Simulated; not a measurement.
## SnS2 (2H monolayer): the G0W0 gap against the k mesh

Wanted: mesh convergence of the gap correction in SnS2 (2H monolayer).

Program: an electronic-structure code. Level of theory: G0W0 on PBE, plane waves, PAW; PAW set soft_1. Results are calculated unless marked as measured.

## 1. Starting point

The cell holds 3 atoms: 1 Sn and 2 S. Its edges and angles: a = 3.614 Å, b = 3.614 Å, c = 29.700 Å, α = 90.0°, β = 90.0°, γ = 120.0°. Vacuum lies along c.

The structure was relaxed with PBE. The runs that relaxed it are not among those shown. The Coulomb interaction is cut off across the vacuum.

## 2. The 3×3×1 mesh

G0W0 replaces the xc potential by the self-energy, built once from these orbitals. Only a window of levels is corrected, while the sums run over the empty bands that the input names. This step takes PAW set soft_1 files.

The input, input.yaml:

```yaml
crystal:
  lattice:
    - [3.614401902, 0.0, 0.0]
    - [-1.807200951, 3.1301638666, 0.0]
    - [0.0, 0.0, 29.7]
  atoms:
    - { symbol: Sn, position: [0.3333333333, 0.6666666667, 0.5] }
    - { symbol: S, position: [0.6666666667, 0.3333333333, 0.5544052191] }
    - { symbol: S, position: [0.6666666667, 0.3333333333, 0.4455947809] }
  periodic: [true, true, false]
kpoints:
  mp_grid: { grid: [3, 3, 1] }
hamiltonian:
  xc: pbe
  pseudopotentials: { kind: paw, paw: { folder: soft_1 } }
scf:
  occupations: { method: fixed }
gw:
  n_empty_bands: 302
  ecut_chi: 54.0
  qp_bands: [v2, c2]
  qp_kpoints: band_edges
  screening: { model: contour_deformation }
```

Launch:

```console
$ dft run input.yaml --threads 4 --pin off --max-ram 17510MiB --backend cpu --events-out ev --progress --plain --runs-dir out
```

Numbers of over 12 decimals in the logs are rounded to 6 here.

The program printed:

```text
Engine: dft, aarch64-unknown-linux-gnu
Pseudopotentials: kind: paw
Pseudopotential: Sn, paw, valence charge 14, recommended cutoff 420 eV (normal), soft_1/Sn.paw
Pseudopotential: S, paw, valence charge 6, recommended cutoff 420 eV (normal), soft_1/S.paw
Functional definition: PBE
  parameter kappa = 0.804
  parameter beta = 0.066725
  exchange = pbe_x(kappa = kappa, mu = beta*pi^2/3)
  correlation = pbe_c(beta = beta)
Crystal: 3 atoms, lattice volume = 336.016 Å³
Basis set: ecut = 420 eV, 6435 PW (Γ)
Bands: 17, of which v1, the nominal top of the filled ones, is band 13 counted from 1 (12 counted from 0)
Symmetry: 12 space group operations
Space group: P-6m2 (ITA 187), of the structure as read, at distance tolerance 7.0e-5 Å
k-points: 3 of 9 (time reversal used)
Non-local potential: Sn, projectors of the file, l = 0: 2, l = 1: 2, l = 2: 2, l = 3: 1
Non-local potential: S, projectors of the file, l = 0: 2, l = 1: 2, l = 2: 1
PAW form: soft (Blöchl's): semilocal exchange-correlation on the pseudo side does not see the compensation charge
PAW one-centre angular grid: Sn, 590 points (default); XC on 64 Gauss nodes
PAW one-centre angular grid: S, 110 points (default); XC on 64 Gauss nodes
Initial density: superposition of atomic densities (neutral atoms: chi_scale 0, normalization atom)
Initial wavefunctions: pseudopotential atomic-orbital guess
Functional: x = pbe(κ = 0.804, μ = 0.219515), c = pbe(β = 0.066725)
SCF iter   1: F=—  HF=-7829.028632 eV  |F-HF|=—  |Δ(HF+E_count)|=         —  Δρ=1.98e-2  dr2=2.57e0  ethr=3.10e-3  ⟨swp⟩=7.7  Hψ=311  notcnv=0  defer=6
preconditioner: auto → none  [insulator: Δε(μ)=1.445 eV  Ē_g=15.086 eV  n_scr=16 (ndim 8)  ℏωp=10.3 eV  f_vac=0.756  ε∞_Penn≈1.5]
SCF iter   2: F=—  HF=-7828.516792 eV  |F-HF|=—  |Δ(HF+E_count)|=   5.12e-1  Δρ=1.06e-2  dr2=9.67e-1  ethr=3.10e-3  ⟨swp⟩=4.7  Hψ=179  notcnv=0  defer=6
SCF iter   3: F=—  HF=-7828.302361 eV  |F-HF|=—  |Δ(HF+E_count)|=   2.14e-1  Δρ=5.01e-3  dr2=8.89e-2  ethr=3.10e-3  ⟨swp⟩=4.3  Hψ=117  notcnv=0  defer=6
SCF iter   4: F=—  HF=-7828.294229 eV  |F-HF|=—  |Δ(HF+E_count)|=   8.13e-3  Δρ=2.05e-3  dr2=8.94e-3  ethr=3.42e-4  ⟨swp⟩=3.0  Hψ=94  notcnv=0  defer=6
SCF iter   5: F=—  HF=-7828.295228 eV  |F-HF|=—  |Δ(HF+E_count)|=   9.99e-4  Δρ=2.58e-4  dr2=2.27e-4  ethr=3.44e-5  ⟨swp⟩=3.7  Hψ=110  notcnv=0  defer=6
SCF iter   6: F=—  HF=-7828.295318 eV  |F-HF|=—  |Δ(HF+E_count)|=   9.07e-5  Δρ=7.36e-5  dr2=9.43e-6  ethr=8.74e-7  ⟨swp⟩=3.0  Hψ=111  notcnv=0  defer=6
SCF iter   7: F=—  HF=-7828.295321 eV  |F-HF|=—  |Δ(HF+E_count)|=   2.78e-6  Δρ=2.30e-5  dr2=1.37e-6  ethr=3.63e-8  ⟨swp⟩=3.0  Hψ=110  notcnv=0  defer=6
SCF iter   8: F=—  HF=-7828.295320 eV  |F-HF|=—  |Δ(HF+E_count)|=   8.21e-7  Δρ=6.10e-6  dr2=1.01e-7  ethr=3.85e-10  ⟨swp⟩=12.0  Hψ=416  notcnv=0
SCF iter   9: F=-7828.295320 eV  HF=-7828.295320 eV  |F-HF|=2.42e-9  |Δ(HF+E_count)|=   5.83e-8  Δρ=9.01e-7  dr2=4.24e-9  ethr=3.85e-10  ⟨swp⟩=2.0  Hψ=102  notcnv=0
SCF 1 converged in 9 iterations: F = -7828.295320 eV  dr2 = 4.24e-9
[...]
NSCF: frozen V_eff on 3 k-points
G₀W₀ screening: q 1/3
[... further progress lines ...]
NSCF: frozen V_eff on 1 k-points
SCF converged after 9 iterations
Free energy (F): -7828.295320 eV
Harris-Foulkes:  -7828.295320 eV  (|F-HF|=2.42e-9)
Internal energy: -7828.295320 eV  (E = F + TS)
E sigma→0 (E₀):  -7828.295320 eV
Fermi energy:    -6.329360 eV
--- Per-component energies (eV) ---
  E_band       = -460.505308
  E_kinetic    = 378.904530
  E_local      = -33894.915733  (includes V_loc(G=0)·N_el)
  E_nonlocal   = 214.068518
  E_hartree    = 16715.400599
  E_xc         = -301.693169
  E_vxc        = -243.156446  (∫ρ·V_xc dr)
  E_paw        = -5588.837671  (= ΣΔE_a)
  E_vpaw       = -346.202121  (= ΣTr[D̂ρ^β])
  E_aug_tail   = 0.000295  (compensation charges beyond the density's cutoff)
  E_ewald      = 14648.777310
  E_smearing   = -0.000000  (= −TS)
  E_closure    = -0.000000  (closes the sum)
  Σ components = -7828.295320   (vs F -7828.295320, Δ=0.00e0)
--- Band table (eV) ---
  k-point 0: bands = [... 9 lower, -7.1137, -7.1137, -6.3294, -6.3294, -5.2915, -1.8048, -1.3763, -1.3763]
  k-point 1: bands = [... 9 lower, -9.4920, -8.2888, -6.9327, -6.8125, -5.0426, -3.1624, -1.0772, -0.6238]
  k-point 2: bands = [... 9 lower, -9.8800, -9.5030, -8.4932, -6.5036, -4.7413, -3.4237, 0.3091, 0.5530]
--- G₀W₀: contour deformation, 6 samples at zero and on the imaginary axis and 1 off it, 9 q-points, 302 empty bands' worth ---
  eigenvalues of the whole cell's RPA ε∞ on this k-mesh (on a slab, of 1 + 4πα/V) = 1.1671, 4.7169, 4.7169; static W/v taken at q = 0 is 0.423762
  gw.qp_kpoints: band_edges: 3 of 3 stored k-points solved, in 1 pass; an edge of the gap read off the rows below is read off those points alone
    ik  band        ε_KS         Σx   Σc(E_QP)       V_xc       Z   E_QP_lin       E_QP  E_QP is
     0    12     -6.3294   -18.3109     2.3603   -15.7927  0.6885    -6.4882    -6.4872  root
     0    13     -6.3294   -18.3109     2.3603   -15.7927  0.6885    -6.4882    -6.4872  root
     0    14     -5.2915   -10.6770    -3.2918   -14.5148  0.7176    -4.7339    -4.7454  root
     0    15     -1.8048    -7.4672    -4.2102   -12.1806  0.7325    -1.2870    -1.3017  root
     1    12     -6.9327   -17.3332     2.5230   -14.5805  0.6838    -7.1647    -7.1624  root
     1    13     -6.8125   -18.1074     2.4408   -15.4939  0.6832    -6.9866    -6.9853  root
     1    14     -5.0426   -10.8898    -3.2333   -14.7176  0.7155    -4.4341    -4.4481  root
     1    15     -3.1624    -7.9033    -3.9144   -12.2035  0.7232    -2.7701    -2.7766  root
     2    12     -8.4932   -16.8463     2.7699   -13.8813  0.6268    -8.6914    -8.6883  root
     2    13     -6.5036   -17.8887     2.4498   -15.2311  0.6877    -6.7132    -6.7115  root
     2    14     -4.7413   -11.3143    -3.1151   -15.0509  0.7109    -4.1035    -4.1198  root
     2    15     -3.4237    -8.1422    -3.7172   -12.2688  0.7156    -3.0068    -3.0143  root
```

Run time: 30 s. Hardware: 4 threads of Arm Neoverse V1, shared host; peak memory 2 GiB; 1.8 min of CPU time.

This step gave:

```yaml
bands_summed: 315
plane_waves_in_the_screening_matrix: 299
q_points_in_the_mesh: 9
g0w0_gap_on_the_mesh: 1.742 eV
k_of_the_valence_top: 0, 0, 0
k_of_the_conduction_bottom: 0, 0, 0
starting_gap_on_the_mesh: 1.038 eV
z_at_the_valence_top: 0.6885
z_at_the_conduction_bottom: 0.7176
least_direct_g0w0_gap_on_the_computed_points: 1.742 eV
```

The gap on the mesh goes from 1.04 eV to 1.74 eV, a correction of +0.70 eV. Between the two edge states, bare exchange in place of the xc potential would open the gap by 6.36 eV, and correlation takes back 5.65 eV.

## 3. The 6×6×1 mesh

A second mesh at equal bands and cutoff isolates the sampling error.

input.yaml, as its differences from that of step 2:

```diff
@@ -11,3 +11,3 @@
 kpoints:
-  mp_grid: { grid: [3, 3, 1] }
+  mp_grid: { grid: [6, 6, 1] }
 hamiltonian:
```

The program printed:

```text
[...]
Crystal: 3 atoms, lattice volume = 336.016 Å³
Basis set: ecut = 420 eV, 6435 PW (Γ)
Bands: 17, of which v1, the nominal top of the filled ones, is band 13 counted from 1 (12 counted from 0)
[... 1 set-up line as in the run before ...]
[...]
k-points: 7 of 36 (time reversal used)
[...]
SCF iter   1: F=—  HF=-7829.340370 eV  |F-HF|=—  |Δ(HF+E_count)|=         —  Δρ=1.87e-2  dr2=2.26e0  ethr=3.10e-3  ⟨swp⟩=8.6  Hψ=761  notcnv=0  defer=14
[...]
SCF iter   9: F=-7828.689361 eV  HF=-7828.689361 eV  |F-HF|=1.81e-8  |Δ(HF+E_count)|=   8.92e-8  Δρ=2.19e-6  dr2=1.55e-8  ethr=3.85e-10  ⟨swp⟩=12.9  Hψ=861  notcnv=0
SCF 1 converged in 9 iterations: F = -7828.689361 eV  dr2 = 1.55e-8
[...]
NSCF: frozen V_eff on 7 k-points
G₀W₀ screening: q 1/7
[... further progress lines ...]
SCF converged after 9 iterations
Free energy (F): -7828.689361 eV
[...]
0    12     -6.4196   -17.9933     1.8724   -15.7826  0.7143    -6.7612    -6.7578  root
     0    13     -6.4196   -17.9933     1.8724   -15.7826  0.7143    -6.7612    -6.7578  root
     0    14     -5.3250   -11.1475    -2.6407   -14.5541  0.7482    -4.5432    -4.5592  root
     0    15     -1.8452    -7.8014    -3.7231   -12.2118  0.7677    -1.1447    -1.1579  root
     1    12     -7.3002   -17.1347     2.3553   -14.2811  0.7028    -7.8091    -7.7984  root
     1    13     -6.5917   -17.9451     1.9231   -15.6660  0.7129    -6.9515    -6.9476  root
     1    14     -4.5086   -11.7652    -2.8643   -15.5068  0.7363    -3.6041    -3.6313  root
     1    15     -2.3373    -7.8842    -3.8908   -12.5009  0.7495    -1.5957    -1.6114  root
[...]
6    12     -8.5719   -16.9960     2.6171   -13.9004  0.6648    -9.0510    -9.0504  root
     6    13     -6.5711   -18.0599     2.3309   -15.2609  0.7089    -7.0471    -7.0392  root
     6    14     -4.8016   -11.1857    -2.9725   -15.0678  0.7326    -3.8622    -3.8920  root
     6    15     -3.4635    -8.0401    -3.5283   -12.2740  0.7382    -2.7392    -2.7579  root
[key lines of the parts left out:]
Fermi energy:    -6.419603 eV
```

The job ended after 2 min (4 threads; peak memory 2.7 GiB).

This step gave:

* bands summed: 315
* plane waves in the screening matrix: 299
* q-points in the mesh: 36
* G0W0 gap on the mesh: 1.931 eV
* k of the valence top: 0, 0, 0
* k of the conduction bottom: 0, -0.5, 0
* starting gap on the mesh: 0.7794 eV
* Z at the valence top: 0.7143
* Z at the conduction bottom: 0.7420
* least direct G0W0 gap on the computed points: 2.199 eV

Against the run with 3×3×1 mesh, 302 empty bands, screening to 54 eV, PAW set soft_1 files, the gap moves by +0.19 eV, while the start moved by −0.26 eV. A band edge is found at another k point on this mesh.

## 4. The 9×9×1 mesh

input.yaml, as its differences from that of step 3:

```diff
@@ -11,3 +11,3 @@
 kpoints:
-  mp_grid: { grid: [6, 6, 1] }
+  mp_grid: { grid: [9, 9, 1] }
 hamiltonian:
```

The program printed:

```text
[...]
Crystal: 3 atoms, lattice volume = 336.016 Å³
Basis set: ecut = 420 eV, 6435 PW (Γ)
Bands: 17, of which v1, the nominal top of the filled ones, is band 13 counted from 1 (12 counted from 0)
[... 1 set-up line as in the run before ...]
[...]
k-points: 12 of 81 (time reversal used)
[...]
1    15     -1.9406    -7.9175    -3.9646   -12.6925  0.7544    -1.1162    -1.1302  root
[...]
11    12     -8.5775   -17.0077     2.5954   -13.9013  0.6702    -9.0970    -9.0885  root
    11    13     -6.5755   -18.0749     2.3008   -15.2628  0.7159    -7.0949    -7.0868  root
    11    14     -4.8060   -11.1755    -2.9327   -15.0688  0.7399    -3.8184    -3.8454  root
    11    15     -3.4667    -8.0316    -3.4877   -12.2743  0.7462    -2.6927    -2.7117  root
[key lines of the parts left out:]
SCF converged after 8 iterations
Free energy (F): -7828.700773 eV
Fermi energy:    -6.425846 eV
```

Elapsed: 6.4 min, on 4 threads; peak memory 2.6 GiB.

This step gave:

```yaml
bands_summed: 315
plane_waves_in_the_screening_matrix: 299
g0w0_gap_on_the_mesh: 2.088 eV
k_of_the_valence_top: 0, 0, 0
k_of_the_conduction_bottom: 0, 0.4444, 0
starting_gap_on_the_mesh: 0.8530 eV
least_direct_g0w0_gap_on_the_computed_points: 2.268 eV
```

Against the run with 6×6×1 mesh, 302 empty bands, screening to 54 eV, PAW set soft_1 files, the gap moves by +0.16 eV, while the start moved by +0.07 eV. A band edge is found at another k point on this mesh.

## 5. The meshes together

Times are wall times on 4 threads of Arm Neoverse V1, shared host, good to a factor of about two.

```csv
mesh,points,irreducible,start (eV),G0W0 (eV),shift (eV),mean of 1 + 4πα/V (set by the cell height),time
3×3×1,9,3,1.038,1.742,+0.704,3.53,30 s
6×6×1,36,7,0.779,1.931,+1.151,2.31,2 min
9×9×1,81,12,0.853,2.088,+1.235,2.12,6.4 min
```

## 6. What came out

```json
{
 "3×3×1": "1.742 eV (shift +0.704)",
 "6×6×1": "1.931 eV (shift +1.151)",
 "9×9×1": "2.088 eV (shift +1.235)",
 "settings": "PBE start, 302 empty bands, 54 eV"
}
```

**Reading.** The shift is +0.70 eV on 3×3×1 and +1.23 eV on 9×9×1. On 9×9×1 the edges lie at Γ and (0.000, 0.444, 0.000), on 6×6×1 at Γ and (0.000, 0.500, 0.000), so these two shifts belong to different pairs of states. The mean of 1 + 4πα/V (set by the cell height) ranges from 2.12 to 3.53 and ends at 2.12; the coarsest mesh overstates it. The starting gap changes too, by 0.26 eV, since the meshes hold different points and converge the density differently. From 9 to 81 points the time grows 13-fold. Bands and cutoff are modest here, so the values stand off the basis limit. The mesh in the plane is coarse for a sheet; gap and any exciton binding can still move on denser ones. The many-body steps are scalar-relativistic: spin-orbit coupling is not in them.

[Paths, hosts, dates, memory and timing lines, banners, echoed tables and standing remarks are left out of the program output.]

[Logs are printed without paths, hosts, clocks, repeated set-up lines and the standing remarks that a program may print on its own settings, such as how far it seeks lower states.]

[Runs of the session that timed out or met a known fault of the program may be left out.]

[Cells called generated may have been cut or substituted from an entry of the Crystallography Open Database or the Materials Project.]

[Hosts, paths, dates, database ids (printed as entryN), source tags and the programs' standing remarks are cut or masked in the printed files.]
